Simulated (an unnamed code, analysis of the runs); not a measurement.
# Scatterers in a linear Ag chain, part 4 of 4

Wanted: T(E), conductance and thermopower of the chain with each of a few defects.

unnamed code; DFT PBE, plane waves, PAW; relaxation of a chain's period (the session's first sound run).

So far, transmission at the energy nearest the Fermi level, one spin: step 5 (transmission, 13 atoms, defect S placed at the side, top site) 0.401; step 7 (transmission, 12 atoms, defect one atom moved sideways, not relaxed) 0.999.

## 8. Landauer integrals, 12 atoms

This step: Landauer integrals over the computed T(E), interpolated linearly between its energies (analysis of the runs above).

This step gave:

```yaml
conductance_at_300_k_interpolated_from_t_e: 0.9990 G₀
thermopower_at_300_k: 0.04021 μV/K
lorenz_number_over_l0: 0.9993
```

T(E) held rigid; rough near sharp steps of T(E). Conductance at 300 K against shift of the leads' level:

shift of the leads' level (eV), log10 conductance at 300 K (G₀) and a bar from the least value:
```
    -1.25       -2.4 
    -1.10       -0.3 ###########################
    -0.95        0.0 ##############################
    -0.85        0.0 ##############################
    -0.70        0.0 ##############################
    -0.55        0.0 ##############################
    -0.40        0.0 ##############################
    -0.30        0.0 ##############################
    -0.15        0.0 ##############################
     0.00        0.0 ##############################
     0.15        0.0 ##############################
     0.25        0.0 ##############################
     0.40        0.0 ##############################
     0.55        0.0 ##############################
     0.70        0.0 ##############################
     0.80        0.0 ##############################
     0.95        0.0 ##############################
     1.10        0.0 ##############################
     1.25        0.0 ##############################
     1.35        0.0 ##############################
     1.50        0.0 ##############################
     1.65        0.0 ##############################
```

T(E) held rigid; rough near sharp steps of T(E). The thermopower at 300 K by shift of the leads' level:

```tsv
shift of the leads' level (eV)	thermopower at 300 K (μV/K)
-1.25	-551
-1.15	-230
-1.05	-35.2
-0.95	-2.02
-0.85	-0.127
-0.75	-0.0124
-0.65	0.00414
-0.55	0.00440
-0.45	0
-0.35	0
-0.25	0.00489
-0.15	0.0149
-0.05	0.0305
0.05	0.0509
0.15	0.0732
0.25	0.0936
0.35	0.109
0.45	0.119
0.55	0.124
0.65	0.127
0.75	0.127
0.85	0.128
0.95	0.130
1.05	0.134
1.15	0.138
1.25	0.144
1.35	0.150
1.45	0.156
1.55	0.162
1.65	0.168
```

The two levels move by half the bias each and T(E) is held rigid. The current from the zero-bias T(E) by bias:

```tsv
bias (V)	current from the zero-bias T(E) (μA)
0.000	0
0.100	7.74
0.200	15.5
0.300	23.2
0.400	31.0
0.500	38.7
0.600	46.4
0.700	54.2
0.800	61.9
0.900	69.6
1.000	77.3
1.100	85.0
1.200	92.8
1.300	100
1.400	108
1.500	116
1.600	124
1.700	131
1.800	139
1.900	147
2.000	154
```

The thermopower is 0.0402 μV/K. The Lorenz ratio is 1.00, where the Wiedemann-Franz law gives 1. Moving the level by up to 0.1 eV either way gives 0.022 to 0.062 μV/K.

## 9. A varied input

This step: DFT PBE, plane waves, PAW; transmission of a junction in a chain; changed: output.transmission.e_range = [-5, 2], output.transmission.de = 0.02, output.transmission.temperature = 77.0 (unnamed code).

System of this step: linear Ag chain, S placed at the side, top site. The cell holds 13 atoms: 12 Ag and 1 S. Cell: a = 7.500 Å, b = 7.500 Å, c = 31.837 Å, α = 90.0°, β = 90.0°, γ = 90.0°. Regions: held atoms, 7 atoms (7 Ag); free atoms, 6 atoms (5 Ag and 1 S). Vacuum lies along a and b. The structure's axis is c.

The atoms of the transmission run (S placed at the side, top site) are kept and the input is varied, to see whether the result depends on it. The ELF is not written this time.

The input, input.yaml:

```yaml
crystal:
  lattice:
    - [7.5, 0.0, 0.0]
    - [0.0, 7.5, 0.0]
    - [0.0, 0.0, 31.8372231622]
  atoms:
    - { symbol: Ag, position: [0.5, 0.5, 0.0] }
    - { symbol: Ag, position: [0.5, 0.5, 0.083333333] }
    - { symbol: Ag, position: [0.5, 0.5, 0.166666667] }
    - { symbol: Ag, position: [0.5, 0.5, 0.25] }
    - { symbol: Ag, position: [0.5, 0.4962466209, 0.3380280666] }
    - { symbol: Ag, position: [0.5, 0.5122808446, 0.4256416583] }
    - { symbol: Ag, position: [0.5, 0.2886868398, 0.5] }
    - { symbol: Ag, position: [0.5, 0.5122808446, 0.5743583417] }
    - { symbol: Ag, position: [0.5, 0.4962466209, 0.6619719334] }
    - { symbol: Ag, position: [0.5, 0.5, 0.75] }
    - { symbol: Ag, position: [0.5, 0.5, 0.833333333] }
    - { symbol: Ag, position: [0.5, 0.5, 0.916666667] }
    - { symbol: S, position: [0.5, 0.5991282993, 0.5] }
kpoints:
  mp_grid: { grid: [1, 1, 4] }
scf:
  occupations: { method: fermi_dirac, width: 0.05 }
hamiltonian:
  xc: pbe
output:
  transmission:
    e_range: [-5, 2]
    de: 0.02
    kmesh: [1, 1]
    reduced_basis: true
    leads: [[11, 0]]
    temperature: 77.0
  dos: { projected: true, e_range: [-4, 3] }
  write_potential: true
  write_density: true
  volumetric_format: npy
```

Started as:

```
$ dft run input.yaml --threads 4 --pin off --max-ram 8192MiB --backend cpu --events-out ev --progress --plain --runs-dir out
```

Numbers of over 12 decimals in the logs are rounded to 6 here.

Output:

```text
[...]
Crystal: 13 atoms, lattice volume = 1790.844 Å³
Basis set: ecut = 420 eV, 35075 PW (Γ)
Bands: 141, of which v1, the nominal top of the filled ones, is band 117 counted from 1 (116 counted from 0)
Symmetry: 4 space group operations
[...]
k-points: 3 of 4
[...]
SCF iter   1: F=—  HF=-91973.298739 eV  |F-HF|=—  |Δ(HF+E_count)|=         —  Δρ=2.15e-3  dr2=4.64e-1  ethr=1.77e-3  ⟨swp⟩=7.3  Hψ=1838  notcnv=0  defer=8
[...]
SCF iter   9: F=-91973.256816 eV  HF=-91973.256816 eV  |F-HF|=3.52e-8  |Δ(HF+E_count)|=   3.43e-8  Δρ=1.11e-6  dr2=2.00e-8  ethr=4.27e-11  ⟨swp⟩=12.3  Hψ=1693  notcnv=0
SCF 1 converged in 9 iterations: F = -91973.256816 eV  dr2 = 2.00e-8
[...]
transmission: 40 of 240 steps passed
transmission: 80 of 240 steps passed
[...]
transmission: 240 of 240 steps passed
[...]
SCF converged after 9 iterations
Free energy (F): -91973.256816 eV
[...]
Internal energy: -91973.228697 eV  (E = F + TS)
E sigma→0 (E₀):  -91973.242756 eV
Entropy (-TS):   -0.028118 eV (-2.163 meV/atom)
Fermi energy:    -2.440460 eV
[...]
--- Band table (eV) ---
  k-point 0: bands = [... 113 lower, -3.1983, -2.9983, -2.8950, -2.6927, -2.1513, -1.8117, -1.1833, -0.8606, ... 20 higher]
  k-point 1: bands = [... 113 lower, -3.1807, -2.9983, -2.9387, -2.6276, -2.2426, -1.6998, -1.2629, -0.8558, ... 20 higher]
  k-point 2: bands = [... 113 lower, -3.1605, -2.9983, -2.9762, -2.5531, -2.3346, -1.5609, -1.3847, -0.8525, ... 20 higher]
--- Transmission ---
  basis      : 497 plane waves across, 40 finite elements along
  points     : 1, standing for a mesh of 1 x 1
[...]
channels       : 1.000000e0 a spin
    conductance    : none, the energies end too early or step too widely for 77 K: set another output.transmission.e_range or a lower de, or, where they end at an eighth of basis.ecutwfc, a higher one
  junction   : crystal 0 to crystal 0, 0.63 to 29.81 Å
    transmission   : 3.998097e-1 a spin
[...]
```

Run time: 2.3 min. Hardware: 4 threads of Arm Neoverse V2, shared host; peak memory 3.4 GiB; 7.5 min of CPU time.

Numbers from this step:

* energy at zero smearing: -91973.2428 eV
* transmission at the energy nearest the Fermi level, one spin: 0.3998
* step of the lead's Hamiltonian: 86.2 meV

Table of transmission, one spin by energy, zero at the Fermi level:

```tsv
energy (eV)	transmission, one spin
-5.0000	0
-4.7600	0
-4.5000	0.00160
-4.2600	0.00986
-4.0000	0.959
-3.7600	0.539
-3.5000	0.989
-3.2600	2.42
-3.0000	0.604
-2.7600	0.330
-2.5000	1.08
-2.2600	0.249
-2.0000	0.0229
-1.7600	2.1e-4
-1.5000	0
-1.2600	0
-1.0000	0.00605
-0.7600	0.0733
-0.5000	0.180
-0.2600	0.340
0.0000	0.400
0.2400	0.325
0.5000	0.300
0.7400	0.376
1.0000	0.707
1.1400	1.000
1.2400	0.671
1.5000	0.0128
1.7400	0.00588
2.0000	0.0191
```

Open channels of the lead, one spin against energy, zero at the Fermi level:

```tsv
energy (eV)	open channels of the lead, one spin
-4.7600	0
-4.5000	1
-4.2600	1
-4.0000	1
-3.7600	1
-3.5000	3
-3.2600	3
-3.0000	3
-2.7600	3
-2.5000	5
-2.2600	3
-2.0000	3
-1.7600	1
-1.5000	0
-1.2600	0
-1.0000	1
-0.7600	1
-0.5000	1
-0.2600	1
0.0000	1
0.2400	1
0.5000	1
0.7400	1
1.0000	1
1.2400	1
1.5000	1
1.7400	1
2.0000	1
```

It took 2.3 min against 47 s for the run it varies; the program gives no conductance for this window, step and temperature, so that result is lost.

The transmission at the energy nearest the Fermi level, one spin, channels at the energy nearest the Fermi level, one spin and step of the lead's Hamiltonian stay within 0.2 % plus 0.001 of the run it varies.

## 10. Outcome

```json
{"conductance of the perfect wire": "1.000 G₀", "conductance, S placed at the side, top site": "0.397 G₀", "thermopower, S placed at the side, top site": "3.51 μV/K", "conductance, one atom moved sideways, not relaxed": "0.999 G₀", "thermopower, one atom moved sideways, not relaxed": "0.0402 μV/K"}
```

In words: The lowest conductance comes with S placed at the side, top site (0.397 G₀) and the highest with one atom moved sideways, not relaxed (0.999 G₀). With S placed at the side, top site, 40 % of the conductance of that run's own lead (1.000 G₀) is left. With one atom moved sideways, not relaxed, 100 % of the conductance of that run's own lead (1.000 G₀) is left, so it scatters little at the Fermi level. Transport is coherent and elastic here: the atoms are frozen, so scattering by vibrations plays no part. Adsorbates are named by the site where they were placed; the distances after each relaxation show where they ended. The free region is short: held atoms still bear up to 0.4 eV/Å after a relaxation. In 2 runs the program finds the step of the lead's Hamiltonian too large, so longer leads may change the transmission. The adsorbed S moved by 1.7 Å in the relaxation, so the site named is where it was put. The program marked the mesh across the current as unconverged: one point across may be too few, as where atoms come near their images or a face has no vacuum. The lead's cell of one atom keeps the chain straight and evenly spaced; a zigzag or dimerised form may lie lower.

[Logs are printed without paths, hosts, clocks, repeated set-up lines and the standing remarks that a program may print on its own settings, such as how far it seeks lower states.]

[Hosts, paths, dates, database ids (printed as entryN), source tags and the programs' standing remarks are cut or masked in the printed files.]
